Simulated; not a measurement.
System: armchair WS2 nanoribbon (N = 7, bare edges).

The cell holds 21 atoms: 7 W and 14 S. Its edges and angles: a = 16.540 Å, b = 10.140 Å, c = 5.466 Å, α = 90.0°, β = 90.0°, γ = 90.0°. Vacuum lies along a and b. The structure's axis is c.

```xyz
21
Lattice="16.5400 0.0000 0.0000 0.0000 10.1400 0.0000 0.0000 0.0000 5.4665" Properties=species:S:1:pos:R:3
W     3.7483    5.0700    0.1692
W     6.6629    5.0700    5.4265
W     9.8771    5.0700    5.4265
W    12.7917    5.0700    0.1692
S     3.3837    6.6598    1.7683
S     3.3837    3.4802    1.7683
S     6.6409    6.6097    1.8274
S     6.6409    3.5303    1.8274
S     9.8991    6.6097    1.8274
S     9.8991    3.5303    1.8274
S    13.1563    6.6598    1.7683
S    13.1563    3.4802    1.7683
W     4.9832    5.0700    2.7892
W     8.2700    5.0700    2.7428
W    11.5568    5.0700    2.7892
S     5.1035    6.7084    4.5069
S     5.1035    3.4316    4.5069
S     8.2700    6.6496    4.5596
S     8.2700    3.4904    4.5596
S    11.4365    6.7084    4.5069
S    11.4365    3.4316    4.5069
```

Computed with an electronic-structure code: DFT LDA, plane waves, PAW; bands of a perfect wire at the PBE geometry. Settings: cutoff 420 eV, 1×1×11 k-mesh, Fermi-Dirac occupations, smearing width 0.05 eV, PAW set soft 2. Spin-orbit coupling is left out.

Predict the electronic bands.

The 182 valence electrons fill 91 bands exactly, which allows a gap. The path shows a nearly direct (within 0.01 eV) gap of 0.34 eV (valence top between Γ and Z, conduction bottom at Γ).

Electronic bands along the path, in eV, zero at the Fermi level; v1 is the highest filled band, c1 the lowest empty one:

```csv
point,v4,v3,v2,v1,c1,c2,c3,c4
Γ,-0.78,-0.75,-0.51,-0.17,0.17,0.21,0.37,0.40
halfway,-0.83,-0.70,-0.41,-0.34,0.32,0.39,0.50,0.54
Z,-0.77,-0.68,-0.47,-0.41,0.33,0.37,0.76,0.79
```

The run (SCF and bands, LDA, WS2, 21 atoms, k-mesh 1×1×11, cutoff 420 eV) took 2.1 min on 4 threads of Arm Neoverse V1, shared host.

[Logs are printed without paths, hosts, clocks, repeated set-up lines and the standing remarks that a program may print on its own settings, such as how far it seeks lower states.]

[Hosts, paths, dates, database ids (printed as entryN), source tags and the programs' standing remarks are cut or masked in the printed files.]
